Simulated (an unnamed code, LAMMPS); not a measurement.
# Charge trapping in glassy 74P2O5-13Na2O-13CaO (mol %) (134 atoms), part 2 of 4

Aim: add and remove one electron in glassy 74P2O5-13Na2O-13CaO (mol %) (134 atoms), with atoms held and relaxed, and read trapping energy and localisation.

unnamed code; Kohn-Sham DFT, PBE, PAW (set soft_2), plane waves.

The cell: 34 P, 6 Na, 3 Ca and 91 O. The quench rate of 500 K/ps far exceeds what a furnace or splat quench reaches. The starting topology of bonds comes from the classical model. Only the Γ point is sampled, in a cell whose shortest periodic width is 12 Å.

So far. Step 2 (Single point at the start): The r.m.s. force at the start is 1.8 eV/Å. Step 3 (Relaxation): The relaxation converged after 59 steps, 20.7 eV below its start, with a largest force component of 0.044 eV/Å.

### Step 4. Single point at the relaxed geometry

The electronic structure is read at the final geometry, in a run of its own.

The input, input.yaml:

```yaml
crystal:
  lattice:
    - [12.32428, 0.0, 0.0]
    - [0.0, 12.32428, 0.0]
    - [0.0, 0.0, 12.32428]
  atoms:
    - { symbol: P, position: [0.18805, 0.72516, 0.0909] }
    - { symbol: P, position: [0.19413, 0.19633, 0.76663] }
    - { symbol: P, position: [0.78991, 0.59038, 0.89114] }
    - { symbol: P, position: [0.5371, 0.6889, 0.25089] }
    - { symbol: P, position: [0.79359, 0.39253, 0.31058] }
    - { symbol: P, position: [0.87603, 0.07198, 0.00649] }
    [... 122 atom lines left out ...]
    - { symbol: O, position: [0.65334, 0.66186, 0.2374] }
    - { symbol: O, position: [0.1426, 0.97357, 0.89751] }
    - { symbol: O, position: [0.89722, 0.03627, 0.68151] }
    - { symbol: O, position: [0.15879, 0.3958, 0.09779] }
    - { symbol: O, position: [0.19788, 0.09544, 0.68672] }
    - { symbol: O, position: [0.54195, 0.23113, 0.50793] }
kpoints:
  mp_grid: { grid: [1, 1, 1] }
hamiltonian:
  xc: pbe
scf:
  occupations: { method: fixed }
output:
  forces: true
  stress: true
  populations: true
  dos:
    method: { smearing: { sigma: 0.08 } }
    de: 0.1
    projected: { site_lists: { Ca: [Ca], Na: [Na], O: [O], P: [P] } }
  eigenvalues: true
  write_density: true
  write_potential: true
  volumetric_format: npy
```

On the command line:

```console
> dft run input.yaml --threads 4 --pin off --max-ram 8192MiB --backend cpu --events-out ev --progress --plain --runs-dir out
```

Numbers of over 12 decimals in the logs are rounded to 6 here.

What it wrote:

```text
[...]
Crystal: 134 atoms, lattice volume = 1871.909 Å³
Basis set: ecut = 420 eV, 36449 PW (Γ), exchange–correlation on 180×180×180 points (8 copies of the dense FFT grid, shifted against one another)
Bands: 534, of which v1, the nominal top of the filled ones, is band 400 counted from 1 (399 counted from 0)
Symmetry: 1 space group operations
[...]
k-points: 1
[...]
SCF iter   1: F=—  HF=-91745.472468 eV  |F-HF|=—  |Δ(HF+E_count)|=         —  Δρ=3.67e-3  dr2=3.78e-1  ethr=1.77e-3  ⟨swp⟩=6.0  Hψ=2116  notcnv=0  defer=132
[...]
SCF iter  10: F=-91745.387646 eV  HF=-91745.387646 eV  |F-HF|=3.15e-8  |Δ(HF+E_count)|=   8.13e-8  Δρ=2.18e-6  dr2=7.99e-8  ethr=1.25e-11  ⟨swp⟩=30.0  Hψ=6506  notcnv=0
SCF 1 converged in 10 iterations: F = -91745.387646 eV  dr2 = 7.99e-8
[...]
SCF converged after 10 iterations
Free energy (F): -91745.387646 eV
[...]
Internal energy: -91745.387646 eV  (E = F + TS)
E sigma→0 (E₀):  -91745.387646 eV
Fermi energy:    3.082811 eV
[...]
--- Forces (eV/Å), atoms counted from 1 ---
  atom   1  P     -0.03057707    -0.01373381     0.00312796
  atom   2  P      0.01889838    -0.03597382     0.00218961
  atom   3  P     -0.02199755     0.01572941     0.00827877
  atom   4  P      0.02509376    -0.00639944    -0.00333297
  atom   5  P      0.00772962     0.00057847    -0.02063579
  atom   6  P      0.02574591     0.01811266    -0.02040741
  atom   7  P     -0.00066912     0.00463194     0.02088708
  atom   8  P     -0.00952705     0.00158772    -0.00635675
  atom   9  P     -0.01055916    -0.01917876    -0.01264337
  atom  10  P     -0.00056905    -0.00212626     0.01396117
  atom  11  P      0.00530837    -0.00231234     0.00468053
  atom  12  P      0.00736846     0.00482153     0.02251595
  atom  13  P      0.01133384    -0.00197278    -0.00802218
  atom  14  P      0.01708540    -0.00606732     0.02012290
[...]
atom 133  O     -0.00128071     0.01380393     0.00030299
  atom 134  O      0.00122537     0.00298735     0.00614509
  max |Σ_I F_I| component: 6.35e-5 eV/Å
--- Stress (GPa, compression-positive) ---
        0.573267       0.105383      -0.067812
        0.105385      -0.381947      -0.078236
       -0.067810      -0.078238      -0.505576
  P = ⅓ Tr σ = -0.1048 GPa (-1.048 kbar)
--- Band table (eV) ---
[...]
--- Löwdin populations: 134 sites ---
  site symbol       q [e]
     0      P      2.7917
     1      P      2.7834
     2      P      2.8261
[...]
133      O      6.8401
  spilling = 0.016979 (of n_electrons = 800.000000)
```

Run time: 29 s. Hardware: 4 threads of Intel Xeon Platinum 8488C (Sapphire Rapids), shared host; peak memory 3 GiB.

Numbers from this run:

```yaml
free_energy: -91745.3876 eV
free_energy_per_atom: -684.6671 eV/atom
scf_cycles: 10
pressure: -0.1048 GPa
r_m_s_force_component: 0.01098 eV/Å
longest_force: 0.04584 eV/Å
fermi_energy: 3.083 eV
spacing_of_highest_filled_and_lowest_empty_level: 3.079 eV
spilling_of_the_projection: 0.01698
```

States in the cell by windows of 1 eV, zero at the Fermi level; the larger projections on atomic orbitals stand beside the total:

```tsv
from (eV)	to (eV)	total	O p	P p	O s
-18	-17	19.5	0.7	3.9	14.0
-17	-16	3.0	0.1	0.5	2.2
-16	-15	0.0	0.0	0.0	0.0
-15	-14	1.8	1.0	0.2	0.2
-14	-13	8.6	4.9	1.1	1.0
-13	-12	10.0	5.8	1.4	1.1
-12	-11	13.3	8.1	2.3	1.2
-11	-10	20.3	13.0	4.2	1.3
-10	-9	23.9	16.3	5.9	0.7
-9	-8	8.7	5.9	1.9	0.4
-8	-7	8.9	6.1	1.4	0.9
-7	-6	44.4	32.7	4.3	5.2
-6	-5	71.8	56.6	5.8	6.2
-5	-4	74.6	63.4	4.3	4.3
-4	-3	69.6	61.9	2.8	2.8
-3	-2	77.5	70.7	3.4	1.2
-2	-1	80.3	75.3	2.5	0.5
-1	0	31.1	30.0	0.4	0.1
0	1	1.0	1.0	0.0	0.0
1	2	0.0	0.0	0.0	0.0
2	3	0.2	0.0	0.0	0.1
3	4	5.1	0.9	0.8	0.9
4	5	13.9	2.3	2.6	2.5
```

The curve was stored every 0.10 eV, coarse against its broadening of 0.08 eV, so these counts are rough.

With fixed occupations the program's Fermi level is the highest filled level; weight inside the gap is the broadening of levels at its edges.

Between -26 and -18 eV lie 214 more states.

The levels nearest the highest filled one (over half full), pooled over k-points and spins:

```tsv
level less the highest filled one (eV)	occupation
-0.482	2
-0.436	2
-0.381	2
-0.183	2
-0.0553	2
0	2
3.08	0
3.72	0
3.99	0
4.26	0
4.41	0
4.72	0
```

Valence density in the ab plane at fractional z = 0.184, with atoms of P and Na and Ca and O within 0.2 Å of it. It is the smooth field of the valence electrons, not physical close to the nuclei.

Ten steps, logarithmic in the rise over the least value, from '0' (0 e/Å³) to '9' (13 e/Å³), each cell a mean:
```
33321000000000000000024553113555422
46763110000000000000000110125787533
47874223321000000000000000024676322
35653346753100011210000000002332111
01211357874100023321000000012210000
00011235542000012332110000168851000
00122222211000012222222221279961000
01344321100000123433334432135520000
02354311111101356653234431000000000
01232111122111367752112210000000000
23321001122111234421000000000000001
56641000011110011100000000000000012
56642100000111000111100000100000012
23321111111110001355421123432100001
00011222223210012588643357874100000
00001111245541002477643457874100000
00000001367752101234431344432000000
00000000246642000012344432100000000
00000000012210000001345421000000000
00000000000000000001234321000000000
00000000000000000000122211011000000
11000000000000000000013442111100112
21000000000000000000146775211011233
32100000000000000000147876211123323
```
Columns run along a (12.3 Å), rows up along b (12.3 Å). Atoms in or near the plane, at fractional coordinates: P at (0.63, 0.31), P at (0.96, 0.98), Na at (0.82, 0.73), Ca at (0.67, 0.03), O at (0.75, 0.37), O at (0.54, 0.38), O at (0.86, 0.92), O at (0.23, 0.81), O at (0.06, 0.89).

Electrostatic potential energy in the ab plane at fractional z = 0.184, with atoms of P and Na and Ca and O within 0.2 Å of it. With pseudopotentials it is smooth inside the atoms' cores, unlike the true potential.

Ten even steps from '0' (-42 eV) to '9' (11 eV), each cell a mean:
```
16899999999999999999875446898654000
43248999999999999999988888996101422
61016888899999999999999999997325888
96568873259999999999999999999889999
99998850028999999999999999888889999
99998876579999999888899999851158999
99999888899999998766789999730038999
99877888899999987655787789875578999
99867999999999852257888799998889999
88889999999999841168999999999999999
76678999999999987799999999999999998
42257899999999999999999999999999987
41257899999999999999999999999999987
76678999888899999866899998789999998
88899998877889999500277762027999999
99999998764579999732221241038999999
99999999840059999997300037789999999
99999999974479999998621268999999999
99999999999999999999876789999999999
99999999999999999999988899999999999
99999999999999999999998889999999999
99999999999999999999886557899999999
78999999999999999999851003789998756
27899999999999999999850002789986200
```
Columns run along a (12.3 Å; values clipped at the 3rd and 97th percentile), rows up along b (12.3 Å). Atoms in or near the plane, at fractional coordinates: P at (0.63, 0.31), P at (0.96, 0.98), Na at (0.82, 0.73), Ca at (0.67, 0.03), O at (0.75, 0.37), O at (0.54, 0.38), O at (0.86, 0.92), O at (0.23, 0.81), O at (0.06, 0.89).

Between filled and empty levels lie 3.08 eV (at Γ alone); a semilocal functional tends to put such gaps too low. In a disordered cell it changes from sample to sample, and tail or defect levels can set it.

### Step 5. An extra electron, atoms held

The electron count changes by one with the atoms held: a vertical process, on a uniform background, with spin and a narrow Fermi–Dirac smearing. Its energy against the neutral cell hangs on the program's zero of potential.

input.yaml, the sections that differ from step 4:

```yaml
crystal:
  lattice:
    - [12.32428, 0.0, 0.0]
    - [0.0, 12.32428, 0.0]
    - [0.0, 0.0, 12.32428]
  atoms:
    [... the 134 atom lines of step 4 ...]
total_charge: -1
scf:
  occupations: { method: fermi_dirac, width: 0.01 }
  lower_state_search: "off"
magnetization:
  spin_polarized: true
  initial_magnetization: 1
# kpoints, hamiltonian, output: as in step 4
```

What it wrote:

```text
[...]
Crystal: 134 atoms, lattice volume = 1871.909 Å³
Basis set: ecut = 420 eV, 36449 PW (Γ), exchange–correlation on 180×180×180 points (8 copies of the dense FFT grid, shifted against one another)
Bands: 535, of which v1, the nominal top of the filled ones, is band 401 counted from 1 (400 counted from 0)
Symmetry: 1 space group operations
[...]
k-points: 1
[...]
Starting moments: Σ|m| = 1 μB on 134 of 134 sites
[...]
SCF iter   1: F=—  HF=-91821.554472 eV  |F-HF|=—  |Δ(HF+E_count)|=         —  Δρ=5.62e-2 (↑5.62e-2 ↓5.59e-2)  dr2=2.66e2  dr2_m=1.50e-1  M=1.000 μB ∫|m|=1.053 μB  β_m=1.00  ethr=3.10e-3  ⟨swp⟩=12.0  Hψ=6659  notcnv=0  defer=149
[...]
spin=Collinear: Kerker preconditioning applied to the charge; magnetization (m = ρ↑ − ρ↓) channel mixes plain (no charge-response kernel on spin).
SCF iter   2: F=—  HF=-91774.788113 eV  |F-HF|=—  |Δ(HF+E_count)|=         —  Δρ=3.29e-2 (↑3.29e-2 ↓3.28e-2)  dr2=1.19e2  dr2_m=4.97e-2  M=1.000 μB ∫|m|=1.071 μB  β_m=0.30  ethr=3.10e-3  ⟨swp⟩=3.0  Hψ=2052  notcnv=0  defer=250
[...]
spin=Collinear: Resta preconditioning applied to the charge; magnetization (m = ρ↑ − ρ↓) channel mixes plain (no charge-response kernel on spin).
SCF iter   3: F=—  HF=-91751.566875 eV  |F-HF|=—  |Δ(HF+E_count)|=    2.32e1  Δρ=2.21e-2 (↑2.21e-2 ↓2.09e-2)  dr2=5.05e1  dr2_m=2.50e-1  M=0.999 μB ∫|m|=1.078 μB  β_m=0.30  ethr=3.10e-3  ⟨swp⟩=4.0  Hψ=2882  notcnv=0  defer=254
[...]
SCF iter  14: F=—  HF=-91739.113329 eV  |F-HF|=—  |Δ(HF+E_count)|=   1.83e-3  Δρ=3.69e-4 (↑3.69e-4 ↓3.56e-4)  dr2=3.55e-5  dr2_m=2.25e-3  M=0.893 μB ∫|m|=0.928 μB  β_m=0.30  ethr=4.77e-9  ⟨swp⟩=4.5  Hψ=2165  notcnv=0  defer=260
[...]
spin-set hold released at iteration 14 (site moments contracting): the magnetisation degrees of freedom join the quasi-Newton model from the next iteration; the mixer history was flushed
SCF iter  15: F=—  HF=-91739.114773 eV  |F-HF|=—  |Δ(HF+E_count)|=   1.44e-3  Δρ=3.18e-4 (↑3.18e-4 ↓2.98e-4)  dr2=6.68e-5  dr2_m=1.62e-3  M=0.928 μB ∫|m|=0.969 μB  β_m=0.41  ethr=4.43e-9  ⟨swp⟩=4.5  Hψ=2162  notcnv=0  defer=260
[...]
SCF iter  21: F=-91739.117721 eV  HF=-91739.117721 eV  |F-HF|=2.49e-9  |Δ(HF+E_count)|=   2.36e-8  Δρ=3.12e-7 (↑2.94e-7 ↓3.12e-7)  dr2=7.02e-9  dr2_m=2.39e-10  M=0.987 μB ∫|m|=1.061 μB  ethr=6.47e-12  ⟨swp⟩=9.0  Hψ=6755  notcnv=0
SCF 1 converged in 21 iterations: F = -91739.117721 eV  dr2 = 7.02e-9
[...]
SCF converged after 21 iterations
Magnetization: 0.9870 μB (400.9935 up, 400.0065 down)
Absolute magnetization: 1.0626 μB (∫|ρ↑−ρ↓|, with the PAW one-centre terms)
[...]
Per-site moments (μB) at R_I (Å): [(0.00822547, 0.609836), (0.0028253, 0.605570), (0.00113898, 0.601085), (0.010636, 0.603567), (7.192023529877123e-5, 0.627072), [...]
Free energy (F): -91739.117721 eV
[...]
Internal energy: -91739.116937 eV  (E = F + TS)
E sigma→0 (E₀):  -91739.117329 eV
Entropy (-TS):   -0.000785 eV (-0.006 meV/atom)
Fermi energy:    6.406279 eV
[...]
--- Forces (eV/Å), atoms counted from 1 ---
  atom   1  P      0.31340109     0.16849756     0.31565730
  atom   2  P      0.12132646    -0.04751880    -0.07281723
  atom   3  P     -0.14759601     0.04306864    -0.01760976
  atom   4  P     -0.15701230    -0.12768878     0.10959939
  atom   5  P     -0.02488047     0.10082413     0.03225534
  atom   6  P      0.15041217    -0.02267474     0.02529064
  atom   7  P     -0.14072634    -0.36088878    -0.02938930
  atom   8  P      0.05516507    -0.10282261    -0.05811693
  atom   9  P     -0.12205448     0.07348759     0.00450202
  atom  10  P      0.20695194    -0.27688159     0.10406352
  atom  11  P     -0.00681617    -0.17381340    -0.11577107
  atom  12  P      0.14153850     0.01991461     0.06580328
  atom  13  P     -0.00483307     0.12604142     0.00297249
  atom  14  P     -0.08383667    -0.06768774     0.02726484
[...]
atom 133  O     -0.00956777     0.04640404     0.07666922
  atom 134  O      0.06451750    -0.07433564    -0.10644564
  max |Σ_I F_I| component: 3.30e-5 eV/Å
--- Stress (GPa, compression-positive) ---
        1.331839      -0.068697      -0.004211
       -0.068696       0.452094      -0.224404
       -0.004210      -0.224406       0.598137
  P = ⅓ Tr σ = 0.7940 GPa (7.940 kbar)
--- Band table (eV) ---
[...]
--- Löwdin populations: 134 sites ---
  site symbol       q [e]    m [muB]
     0      P      2.8144     0.0300
     1      P      2.7945     0.0115
     2      P      2.8334     0.0059
[...]
133      O      6.8462     0.0012
  spilling = 0.016971 (of n_electrons = 801.000000)
```

Wall time 89 s (4 threads); peak memory 5 GiB; 5.8 min of CPU time.

An extra electron, atoms held: the energy stands 6.27 eV above that of the reference, with a moment of 0.99 μB.

The levels nearest the highest filled one (over half full), pooled over k-points and spins:

```tsv
level less the highest filled one (eV)	occupation
-3.45	1
-3.40	1
-3.40	1
0	0.993
0.101	0.007
0.687	0
0.797	0
0.827	0
```

Spin density in the ab plane at fractional z = 0.184, with atoms of P and Na and Ca and O within 0.2 Å of it.

Ten even steps from '0' (-0.28 × 1e-2 e/Å³) to '9' (4.65 × 1e-2 e/Å³), each cell a mean:
```
21000000000000000000000000000000001
10000000000000000000000000000010001
00220000000000000000000000000010000
00110013100000000000000000000000000
00000029500000000000000000000000000
00000002100000000000000000000000000
00000000000000000000000000000000000
00000000000000000011000000000000000
00000000000000012000000000000000000
00000000000000022000000000000000000
00000000000000000000000000000000000
00000000000000000000000000000000000
00000000000000000000000000000000000
00000000000000000000000000000000000
00000000000000000000000000000000000
00000000000000000000000000000000000
00000000011000000000000000000000000
00000000000000000000000000000000000
00000000000000000000000000000000000
00000000000000000000000000000000000
00000000000000000000000000000000000
00000000000000000000000000000000000
00000000000000000000000000000000000
11000000000000000000000000000000000
```
Columns run along a (12.3 Å), rows up along b (12.3 Å). Atoms in or near the plane, at fractional coordinates: P at (0.63, 0.31), P at (0.96, 0.98), Na at (0.82, 0.73), Ca at (0.67, 0.03), O at (0.75, 0.37), O at (0.54, 0.38), O at (0.86, 0.92), O at (0.23, 0.81), O at (0.06, 0.89).

(Part 2 of 4 ends here.)

[Logs are printed without paths, hosts, clocks, repeated set-up lines and the standing remarks that a program may print on its own settings, such as how far it seeks lower states.]

[Hosts, paths, dates, database ids (printed as entryN), source tags and the programs' standing remarks are cut or masked in the printed files.]
